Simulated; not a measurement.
# Dielectric response of Na2S (111) films, part 2 of 5

How well do thin antifluorite Na2S (111) films screen a perpendicular field?

Plane-wave DFT, PBE, built-in PAW (the session's first sound run).

So far. Step 2 (Relaxation, 6 atoms, units 2): The gap is 2.39 eV, with the valence edge 4.02 eV and the conduction edge 1.63 eV under the upper vacuum level.

### Step 3. Atoms held, 6 atoms, units 2, field 0.1 V/Å

A sawtooth potential applies the field, turning back in the middle of the vacuum. With the dipole correction the typed value is the field outside the slab. The induced dipole is small, so the SCF threshold is tight.

Contents of input.yaml:

```yaml
crystal:
  lattice:
    - [4.6244783498, -2.9e-09, 0.0]
    - [-2.3122391724, 4.0049157316, 0.0]
    - [0.0, 0.0, 23.6638061408]
  atoms:
    - { symbol: Na, position: [0.6666666667, 0.3333333333, 0.3832767451] }
    - { symbol: S, position: [0.3333333333, 0.6666666667, 0.4186917241] }
    - { symbol: Na, position: [0.0, 0.0, 0.4608339681] }
    - { symbol: Na, position: [0.3333333333, 0.6666666667, 0.5391660331] }
    - { symbol: S, position: [0.0, 0.0, 0.5813082763] }
    - { symbol: Na, position: [0.6666666667, 0.3333333333, 0.6167232534] }
kpoints:
  mp_grid: { grid: [6, 6, 1] }
hamiltonian:
  xc: pbe
scf:
  occupations: { method: fixed }
  convergence: { dr2_threshold: 1.0e-10 }
efield:
  axis: 3
  dipole_correction: true
  ramp_position: 0.97
  ramp_width: 0.06
  amplitude: 0.1
output:
  write_potential: true
  write_density: true
  volumetric_format: npy
```

Started as:

```
> dft run input.yaml --threads 8 --pin off --max-ram 12288MiB --backend cpu --events-out ev --progress --plain --runs-dir out
```

Numbers of over 12 decimals in the logs are rounded to 6 here.

Output:

```text
[...]
Crystal: 6 atoms, lattice volume = 438.269 Å³
Basis set: ecut = 420 eV, 8617 PW (Γ)
Bands: 30, of which v1, the nominal top of the filled ones, is band 24 counted from 1 (23 counted from 0)
Symmetry: 6 space group operations
k-points: 7 of 36 (time reversal used)
[...]
SCF iter   1: F=—  HF=-7758.342363 eV  |F-HF|=—  |Δ(HF+E_count)|=         —  Δρ=2.33e-2  dr2=7.74e0  ethr=3.10e-3  p=0.082 e·Å  D=3.38e-2 V/Å  ΔV_dip=-0.80 eV  dr2_dipole=1.01e-3  V_vac-E_F(+/−)=9.68/8.32 eV  ⟨swp⟩=5.7  Hψ=823  notcnv=0  defer=24
[...]
SCF iter  12: F=-7755.716133 eV  HF=-7755.716133 eV  |F-HF|=1.62e-10  |Δ(HF+E_count)|=  5.64e-10  Δρ=1.50e-7  dr2=6.73e-11  ethr=1.00e-12  p=0.063 e·Å  D=2.61e-2 V/Å  ΔV_dip=-0.62 eV  dr2_dipole=1.09e-14  V_vac-E_F(+/−)=4.73/3.19 eV  ⟨swp⟩=12.4  Hψ=888  notcnv=0
SCF 1 converged in 12 iterations: F = -7755.716133 eV  dr2 = 6.73e-11
[...]
WARN: The output density's exchange-correlation potential varies sharply where the density is thin. Do not read a vacuum level from v_tot or v_xc, or from such a field of the output density. On a cell that repeats whose density bears no net charge and no dipole along the vacuum's axis use v_es (v_loc + v_h of the components); under efield.dipole_correction with no amplitude use v_es + v_field, which holds any externa [...]
SCF converged after 12 iterations
[...]
Free energy (F): -7755.716133 eV
[...]
Internal energy: -7755.716133 eV  (E = F + TS)
E sigma→0 (E₀):  -7755.716133 eV
Fermi energy:    -2.045854 eV
Dipole field:    D = 0.026149 V/Å  (p = 0.063334 e·Å, saw-weighted, corrected)
Work function:   not extracted (applied field tilts the vacuum); planar V_es + V_field profile in the machine report
[...]
--- Band table (eV; the first three rows and the last of 7) ---
  k-point 0: bands = [... 20 lower, -2.1629, -2.1629, -2.0459, -2.0459, 0.2853, 0.9748, 1.5985, 2.2253, ... 2 higher]
  k-point 1: bands = [... 20 lower, -2.4785, -2.2372, -2.2311, -2.0971, 0.7797, 1.2706, 1.9011, 2.4589, ... 2 higher]
  k-point 2: bands = [... 20 lower, -2.6710, -2.3710, -2.2042, -2.1989, 1.6106, 1.9464, 2.4318, 2.8011, ... 2 higher]
  k-point 6: bands = [... 20 lower, -3.0530, -2.8882, -2.3179, -2.2357, 2.6757, 3.2328, 3.2349, 3.4676, ... 2 higher]
```

Wall time 2.7 s (8 threads of Arm Neoverse N1, shared host); peak memory 0.74 GiB; 19 s of CPU time.

This step gave:

```yaml
gap_on_the_k_mesh: 2.331 eV
dipole_along_the_normal: 0.06333 e·Å
```

The dipole is 0.0633 e·Å, and the gap on the mesh 2.331 eV.

### Step 4. Atoms held, 6 atoms, units 2, field -0.1 V/Å

input.yaml: that of step 3 with these lines changed.

```diff
@@ -24,3 +24,3 @@
   ramp_width: 0.06
-  amplitude: 0.1
+  amplitude: -0.1
 output:
```

Output:

```text
[...]
Crystal: 6 atoms, lattice volume = 438.269 Å³
Basis set: ecut = 420 eV, 8617 PW (Γ)
Bands: 30, of which v1, the nominal top of the filled ones, is band 24 counted from 1 (23 counted from 0)
Symmetry: 6 space group operations
k-points: 7 of 36 (time reversal used)
[...]
k-point 0: bands = [... 20 lower, -2.1629, -2.1629, -2.0459, -2.0459, 0.2853, 0.9748, 1.5985, 2.2252, ... 2 higher]
  k-point 1: bands = [... 20 lower, -2.4786, -2.2372, -2.2311, -2.0971, 0.7797, 1.2707, 1.9011, 2.4589, ... 2 higher]
  k-point 2: bands = [... 20 lower, -2.6710, -2.3709, -2.2042, -2.1989, 1.6106, 1.9465, 2.4318, 2.8011, ... 2 higher]
  k-point 6: bands = [... 20 lower, -3.0531, -2.8882, -2.3178, -2.2358, 2.6757, 3.2329, 3.2349, 3.4675, ... 2 higher]
[key lines of the parts left out:]
SCF converged after 12 iterations
Free energy (F): -7755.716134 eV
Fermi energy:    -2.045888 eV
Dipole field:    D = -0.026150 V/Å  (p = -0.063337 e·Å, saw-weighted, corrected)
```

Elapsed: 2.7 s, on 8 threads; peak memory 0.74 GiB.

The dipole is -0.0633 e·Å, and the gap on the mesh 2.331 eV.

### Step 5. Response with the atoms held, 6 atoms, units 2

This step: plane-wave DFT, PBE, built-in PAW; response to a field along the normal, atoms held.

The two fields give this film's response with the atoms held: the electronic part.

Numbers from this step:

```yaml
equivalent_conductor_thickness_p_eps_0ae: 6.188 Å
distance_between_the_outer_atoms: 5.524 Å
thickness: 7.552 Å
```

Local field over the applied field, running mean. From the potentials at -0.1 and 0.1 V/Å; running mean over 3.776 Å, taken twice. Table of local field over applied field by z:

| z (Å) | local field over applied field |
| --- | --- |
| 4.14 | 0.936 |
| 4.58 | 0.981 |
| 5.03 | 0.965 |
| 5.32 | 0.948 |
| 5.77 | 0.913 |
| 6.21 | 0.866 |
| 6.66 | 0.807 |
| 7.10 | 0.737 |
| 7.39 | 0.685 |
| 7.84 | 0.605 |
| 8.28 | 0.525 |
| 8.73 | 0.452 |
| 9.17 | 0.389 |
| 9.61 | 0.339 |
| 9.91 | 0.312 |
| 10.35 | 0.283 |
| 10.80 | 0.266 |
| 11.24 | 0.257 |
| 11.68 | 0.255 |
| 11.98 | 0.255 |
| 12.42 | 0.257 |
| 12.87 | 0.266 |
| 13.31 | 0.283 |
| 13.75 | 0.312 |
| 14.05 | 0.339 |
| 14.49 | 0.389 |
| 14.94 | 0.452 |
| 15.38 | 0.525 |
| 15.83 | 0.605 |
| 16.27 | 0.685 |
| 16.56 | 0.737 |
| 17.01 | 0.807 |
| 17.45 | 0.866 |
| 17.90 | 0.913 |
| 18.34 | 0.948 |
| 18.64 | 0.965 |
| 19.08 | 0.981 |
| 19.52 | 0.936 |

Electrons, planar mean, per unit field. Table of induced electron density by z:

z (Å), induced electron density (e/Å³ per V/Å) and a bar from the least value:
```
      4.5    0.00001 ###############
      5.0    0.00003 ###############
      5.5    0.00007 ###############
      6.0    0.00016 ################
      6.5    0.00035 ################
      7.0    0.00072 ##################
      7.5    0.00139 ######################
      8.0    0.00235 ###########################
      8.5    0.00304 ##############################
      9.0    0.00203 #########################
      9.5   -0.00004 ###############
     10.0    0.00013 ###############
     10.5   -0.00088 ##########
     11.0   -0.00253 ##
     11.5   -0.00178 ######
     12.0    0.00096 ####################
     12.5    0.00256 ############################
     13.0    0.00163 #######################
     13.5   -0.00009 ##############
     14.0    0.00017 ################
     14.5   -0.00128 ########
     15.0   -0.00294 
     15.5   -0.00267 #
     16.0   -0.00168 ######
     16.5   -0.00090 ##########
     17.0   -0.00044 #############
     17.5   -0.00021 ##############
     18.0   -0.00009 ##############
     18.5   -0.00004 ###############
     19.0   -0.00002 ###############
     19.5   -0.00001 ###############
```

By hand: between -0.1 and 0.1 V/Å the dipole changes by 0.1267 e·Å, a slope of 0.6334 e·Å²/V. A perfect conductor of thickness t has p = ε₀AEt, so t = 180.95 × 0.6334 / 18.521 = 6.19 Å (e/ε₀ = 180.95 V·Å, A in Å²).

The induced dipole is that of a conductor 6.19 Å thick.

### Step 6. Field on, atoms free, 6 atoms, field 0.05 V/Å

This step: plane-wave DFT, PBE, built-in PAW.

Now the atoms may follow the field. A weak field makes forces of meV/Å to tens of meV/Å, so the force tolerance is set well below the usual one.

input.yaml: that of step 4 with these lines changed.

```diff
@@ -24,3 +24,6 @@
   ramp_width: 0.06
-  amplitude: -0.1
+  amplitude: 0.05
+relax:
+  f_tol: 0.0006
+  max_steps: 70
 output:
```

Output:

```text
[...]
Crystal: 6 atoms, lattice volume = 438.269 Å³
Basis set: ecut = 420 eV, 8617 PW (Γ), exchange–correlation on 64×64×320 points (8 copies of the dense FFT grid, shifted against one another)
Bands: 30, of which v1, the nominal top of the filled ones, is band 24 counted from 1 (23 counted from 0)
Symmetry: 6 space group operations
k-points: 7 of 36 (time reversal used)
[...]
SCF iter   1: F=—  HF=-7758.340493 eV  |F-HF|=—  |Δ(HF+E_count)|=         —  Δρ=2.33e-2  dr2=7.72e0  ethr=3.10e-3  p=0.041 e·Å  D=1.69e-2 V/Å  ΔV_dip=-0.40 eV  dr2_dipole=2.52e-4  V_vac-E_F(+/−)=9.35/8.67 eV  ⟨swp⟩=5.6  Hψ=822  notcnv=0  defer=24
[...]
SCF iter  12: F=-7755.713651 eV  HF=-7755.713651 eV  |F-HF|=1.25e-9  |Δ(HF+E_count)|=   2.44e-9  Δρ=1.53e-7  dr2=7.23e-11  ethr=1.00e-12  p=0.032 e·Å  D=1.31e-2 V/Å  ΔV_dip=-0.31 eV  dr2_dipole=4.65e-14  V_vac-E_F(+/−)=4.38/3.61 eV  ⟨swp⟩=6.4  Hψ=969  notcnv=0
SCF 1 converged in 12 iterations: F = -7755.713651 eV  dr2 = 7.23e-11
[...]
relax step   1: F+E_penalty+E_count = -7755.71365128 eV  Δ(F+E_penalty+E_count) = +0.000e0 eV  max|allowed force component| = 2.668e-2 eV/Å  Δτ_max = 0.0000 Å  (12 SCF iters, accepted)
[...]
SCF iter   7: F=-7755.713842 eV  HF=-7755.713842 eV  |F-HF|=1.49e-10  |Δ(HF+E_count)|=   1.96e-9  Δρ=4.95e-8  dr2=8.59e-12  ethr=1.00e-12  p=0.041 e·Å  D=1.68e-2 V/Å  ΔV_dip=-0.40 eV  dr2_dipole=2.32e-15  V_vac-E_F(+/−)=4.34/3.66 eV  ⟨swp⟩=6.9  Hψ=975  notcnv=0
SCF 2 converged in 7 iterations: F = -7755.713842 eV  dr2 = 8.59e-12
relax step   2: F+E_penalty+E_count = -7755.71384152 eV  Δ(F+E_penalty+E_count) = -1.902e-4 eV  max|allowed force component| = 4.888e-3 eV/Å  Δτ_max = 0.0057 Å  (7 SCF iters, accepted)
SCF iter   1: F=—  HF=-7755.713794 eV  |F-HF|=—  |Δ(HF+E_count)|=         —  Δρ=1.37e-5  dr2=9.20e-6  ethr=1.34e-7  p=0.041 e·Å  D=1.68e-2 V/Å  ΔV_dip=-0.40 eV  dr2_dipole=3.80e-6  V_vac-E_F(+/−)=4.34/3.66 eV  ⟨swp⟩=2.1  Hψ=380  notcnv=0  defer=26
[...]
SCF iter   6: F=-7755.713847 eV  HF=-7755.713847 eV  |F-HF|=2.73e-12  |Δ(HF+E_count)|=  8.44e-10  Δρ=3.79e-8  dr2=7.35e-12  ethr=1.00e-12  p=0.039 e·Å  D=1.63e-2 V/Å  ΔV_dip=-0.39 eV  dr2_dipole=3.38e-14  V_vac-E_F(+/−)=4.35/3.65 eV  ⟨swp⟩=6.0  Hψ=911  notcnv=0
SCF 3 converged in 6 iterations: F = -7755.713847 eV  dr2 = 7.35e-12
relax step   3: F+E_penalty+E_count = -7755.71384687 eV  Δ(F+E_penalty+E_count) = -5.352e-6 eV  max|allowed force component| = 2.506e-4 eV/Å  Δτ_max = 0.0008 Å  (6 SCF iters, accepted)
NSCF: frozen V_eff on 7 k-points
the band table was solved once a step of the walk had ended and its energy, with any forces and stress, was formed, with the checks that follow a solve (1273 applications of the Hamiltonian). They found nothing against the state; the energy, forces and stress were not computed again (output.eigenvalues in the input reference)
SCF converged after 6 iterations
[...]
Free energy (F): -7755.713847 eV
[...]
Internal energy: -7755.713847 eV  (E = F + TS)
E sigma→0 (E₀):  -7755.713847 eV
Fermi energy:    -2.070328 eV
Dipole field:    D = 0.016298 V/Å  (p = 0.039475 e·Å, saw-weighted, corrected)
Work function:   not extracted (applied field tilts the vacuum); planar V_es + V_field profile in the machine report
[...]
--- Forces (eV/Å), atoms counted from 1 ---
  atom   1  Na     0.00000000     0.00000000     0.00010326
  atom   2  S     -0.00000000    -0.00000000     0.00003396
  atom   3  Na    -0.00000000    -0.00000000    -0.00024982
  atom   4  Na     0.00000000     0.00000000    -0.00011727
  atom   5  S      0.00000000     0.00000000     0.00011636
  atom   6  Na    -0.00000000    -0.00000000     0.00011835
  max |Σ_I F_I| component: 4.83e-6 eV/Å
--- Band table (eV; the first three rows and the last of 7) ---
  k-point 0: bands = [... 20 lower, -2.1348, -2.1348, -2.0703, -2.0703, 0.3114, 0.9871, 1.7301, 2.2707, ... 2 higher]
  k-point 1: bands = [... 20 lower, -2.4919, -2.2319, -2.2155, -2.1151, 0.8331, 1.2505, 2.0343, 2.5431, ... 2 higher]
  k-point 2: bands = [... 20 lower, -2.6676, -2.3539, -2.2123, -2.2067, 1.7297, 1.8508, 2.4450, 3.0011, ... 2 higher]
  k-point 6: bands = [... 20 lower, -3.0809, -2.8945, -2.2839, -2.2682, 2.6879, 3.3012, 3.3336, 3.3917, ... 2 higher]
--- Relaxed structure (3 steps of the walk, 3 accepted, 0 SCFs on fresh bases) ---
  F+E_penalty+E_count = -7755.71384687 eV   max|allowed force component| = 2.506e-4 eV/Å
  atoms:
    - { symbol: Na, position: [0.666667, 0.333333, 0.383458] }
    - { symbol: S, position: [0.333333, 0.666667, 0.418485] }
    - { symbol: Na, position: [0, 0, 0.460843] }
    - { symbol: Na, position: [0.333333, 0.666667, 0.539184] }
    - { symbol: S, position: [0, 0, 0.581103] }
    - { symbol: Na, position: [0.666667, 0.333333, 0.616926] }
```

Run time: 5.2 s. Hardware: 8 threads; peak memory 0.75 GiB; 38 s of CPU time.

No atom moved by 0.005 Å in the relaxation.

Numbers from this step:

```
gap on the k-mesh       : 2.382 eV
dipole along the normal : 0.03948 e·Å
```

The relaxation took 3 steps and lowered the energy by 2.0e-4 eV; the largest force on the free atoms ends at 2.5e-4 eV/Å.

The dipole is 0.0395 e·Å, and the gap on the mesh 2.382 eV.

### Step 7. Relaxing in the field, 6 atoms, field -0.05 V/Å

The opposite sign, again from the field-free geometry; the difference of the two cancels what relaxes without a field.

input.yaml: that of step 6 with these lines changed.

```diff
@@ -24,3 +24,3 @@
   ramp_width: 0.06
-  amplitude: 0.05
+  amplitude: -0.05
 relax:
```

Output:

```text
[...]
Crystal: 6 atoms, lattice volume = 438.269 Å³
Basis set: ecut = 420 eV, 8617 PW (Γ), exchange–correlation on 64×64×320 points (8 copies of the dense FFT grid, shifted against one another)
Bands: 30, of which v1, the nominal top of the filled ones, is band 24 counted from 1 (23 counted from 0)
Symmetry: 6 space group operations
k-points: 7 of 36 (time reversal used)
[...]
F+E_penalty+E_count = -7755.71384687 eV   max|allowed force component| = 2.506e-4 eV/Å
  atoms:
    - { symbol: Na, position: [0.666667, 0.333333, 0.383074] }
    - { symbol: S, position: [0.333333, 0.666667, 0.418897] }
    - { symbol: Na, position: [0, 0, 0.460816] }
    - { symbol: Na, position: [0.333333, 0.666667, 0.539157] }
    - { symbol: S, position: [0, 0, 0.581515] }
    - { symbol: Na, position: [0.666667, 0.333333, 0.616542] }
[key lines of the parts left out:]
SCF converged after 6 iterations
Free energy (F): -7755.713847 eV
Fermi energy:    -2.070327 eV
Dipole field:    D = -0.016299 V/Å  (p = -0.039475 e·Å, saw-weighted, corrected)
```

Elapsed: 5.2 s, on 8 threads; peak memory 0.75 GiB.

No atom moved by 0.005 Å in the relaxation.

The relaxation took 3 steps and lowered the energy by 2.0e-4 eV; the largest force on the free atoms ends at 2.5e-4 eV/Å.

The dipole is -0.0395 e·Å, and the gap on the mesh 2.382 eV.

### Step 8. Response with the atoms relaxed, 6 atoms, units 2

This step: plane-wave DFT, PBE, built-in PAW; response to a field along the normal, atoms relaxed.

The two relaxed runs give the static response.

Numbers from this step:

| Quantity | Value |
| --- | --- |
| equivalent conductor thickness p/(ε₀AE) | 7.714 Å |
| distance between the outer atoms | 5.525 Å |

Local field over the applied field, running mean. From the potentials at -0.05 and 0.05 V/Å; running mean over 3.776 Å, taken twice. Table of local field over applied field by z:

| z (Å) | local field over applied field |
| --- | --- |
| 4.5 | 0.985 |
| 5.0 | 0.977 |
| 5.5 | 0.923 |
| 6.0 | 0.825 |
| 6.5 | 0.744 |
| 7.0 | 0.668 |
| 7.5 | 0.562 |
| 8.0 | 0.443 |
| 8.5 | 0.320 |
| 9.0 | 0.205 |
| 9.5 | 0.190 |
| 10.0 | 0.180 |
| 10.5 | 0.158 |
| 11.0 | 0.139 |
| 11.5 | 0.120 |
| 12.0 | 0.118 |
| 12.5 | 0.131 |
| 13.0 | 0.152 |
| 13.5 | 0.173 |
| 14.0 | 0.190 |
| 14.5 | 0.189 |
| 15.0 | 0.278 |
| 15.5 | 0.404 |
| 16.0 | 0.524 |
| 16.5 | 0.636 |
| 17.0 | 0.720 |
| 17.5 | 0.797 |
| 18.0 | 0.890 |
| 18.5 | 0.969 |
| 19.0 | 0.984 |
| 19.5 | 0.947 |

The induced dipole is that of a conductor 7.71 Å thick.

### Step 9. Relaxing the slab, 9 atoms, units 3

This step: plane-wave DFT, PBE, built-in PAW.

System of this step: Na2S (111), 3 units. The cell holds 9 atoms: 6 Na and 3 S. Cell: a = 4.624 Å, b = 4.624 Å, c = 27.440 Å, α = 90.0°, β = 90.0°, γ = 120.0°. It derives from Na2S (antifluorite Na2S). Vacuum lies along c.

The next thickness, treated alike, so that differences show the interior and the faces cancel.

Contents of input.yaml:

```yaml
crystal:
  lattice:
    - [4.62447835, 0.0, 0.0]
    - [-2.31223917, 4.00491573, 0.0]
    - [0.0, 0.0, 27.4396769013]
  atoms:
    - { symbol: Na, position: [0.66666667, 0.33333333, 0.3279922002] }
    - { symbol: S, position: [0.33333333, 0.66666667, 0.3623937602] }
    - { symbol: Na, position: [0.0, 0.0, 0.3967953201] }
    - { symbol: Na, position: [0.33333333, 0.66666667, 0.46559844] }
    - { symbol: S, position: [0.0, 0.0, 0.5] }
    - { symbol: Na, position: [0.66666667, 0.33333333, 0.53440156] }
    - { symbol: Na, position: [0.0, 0.0, 0.6032046799] }
    - { symbol: S, position: [0.66666667, 0.33333333, 0.6376062398] }
    - { symbol: Na, position: [0.33333333, 0.66666667, 0.6720077998] }
kpoints:
  mp_grid: { grid: [6, 6, 1] }
hamiltonian:
  xc: pbe
scf:
  occupations: { method: fixed }
  convergence: { dr2_threshold: 1.0e-09 }
efield:
  axis: 3
  dipole_correction: true
  ramp_position: 0.97
  ramp_width: 0.06
relax:
  f_tol: 0.003
  max_steps: 100
output:
  eigenvalues: true
  write_potential: true
  write_density: true
  volumetric_format: npy
  elf: true
```

Output:

```text
[...]
Crystal: 9 atoms, lattice volume = 508.201 Å³
Basis set: ecut = 420 eV, 10009 PW (Γ), exchange–correlation on 64×64×384 points (8 copies of the dense FFT grid, shifted against one another)
Bands: 45, of which v1, the nominal top of the filled ones, is band 36 counted from 1 (35 counted from 0)
Symmetry: 6 space group operations
[...]
- { symbol: S, position: [0.333333, 0.666667, 0.360636] }
    - { symbol: Na, position: [0, 0, 0.396623] }
    - { symbol: Na, position: [0.333333, 0.666667, 0.464948] }
    - { symbol: S, position: [0, 0, 0.500000] }
    - { symbol: Na, position: [0.666667, 0.333333, 0.535052] }
    - { symbol: Na, position: [0, 0, 0.603377] }
    - { symbol: S, position: [0.666667, 0.333333, 0.639364] }
    - { symbol: Na, position: [0.333333, 0.666667, 0.669991] }
[key lines of the parts left out:]
SCF converged after 8 iterations
Free energy (F): -11633.854550 eV
Fermi energy:    -1.504986 eV
Dipole field:    D = -0.000000 V/Å  (p = -0.000000 e·Å, saw-weighted, corrected)
Work function:   Φ+ = 4.0141 eV   Φ− = 4.0141 eV
```

It took 18 s on 8 threads; peak memory 1 GiB.

Relaxation path:

| step | energy less that of the first step (eV) | largest force component (eV/Å) |
| --- | --- | --- |
| 1 | 0.0000 | 0.2401 |
| 2 | -0.0193 | 0.0393 |
| 3 | -0.0200 | 0.0052 |
| 4 | -0.0200 | 0.0007 |

Forces are held to the 6 operations that the run works with; a distortion that breaks them can't arise in this run.

The atoms that moved most (Å):

| atom | dx | dy | dz | length |
| --- | --- | --- | --- | --- |
| Na1 | 0.000 | 0.000 | 0.055 | 0.055 |
| Na9 | 0.000 | 0.000 | -0.055 | 0.055 |
| S2 | 0.000 | 0.000 | -0.048 | 0.048 |
| S8 | 0.000 | 0.000 | 0.048 | 0.048 |
| Na6 | 0.000 | 0.000 | 0.018 | 0.018 |
| Na4 | 0.000 | 0.000 | -0.018 | 0.018 |

The relaxation took 4 steps and lowered the energy by 0.020 eV; the largest force on the free atoms ends at 6.8e-4 eV/Å.

The gap is 2.40 eV, with the valence edge 4.01 eV and the conduction edge 1.61 eV under the upper vacuum level.

[end of part 2 of 5]

[Logs are printed without paths, hosts, clocks, repeated set-up lines and the standing remarks that a program may print on its own settings, such as how far it seeks lower states.]

[Hosts, paths, dates, database ids (printed as entryN), source tags and the programs' standing remarks are cut or masked in the printed files.]

[Maps of the electrostatic potential energy from the program leave out the sawtooth potential of an applied field or a dipole correction, so their vacuum need not be flat; planar profiles and work functions include it.]
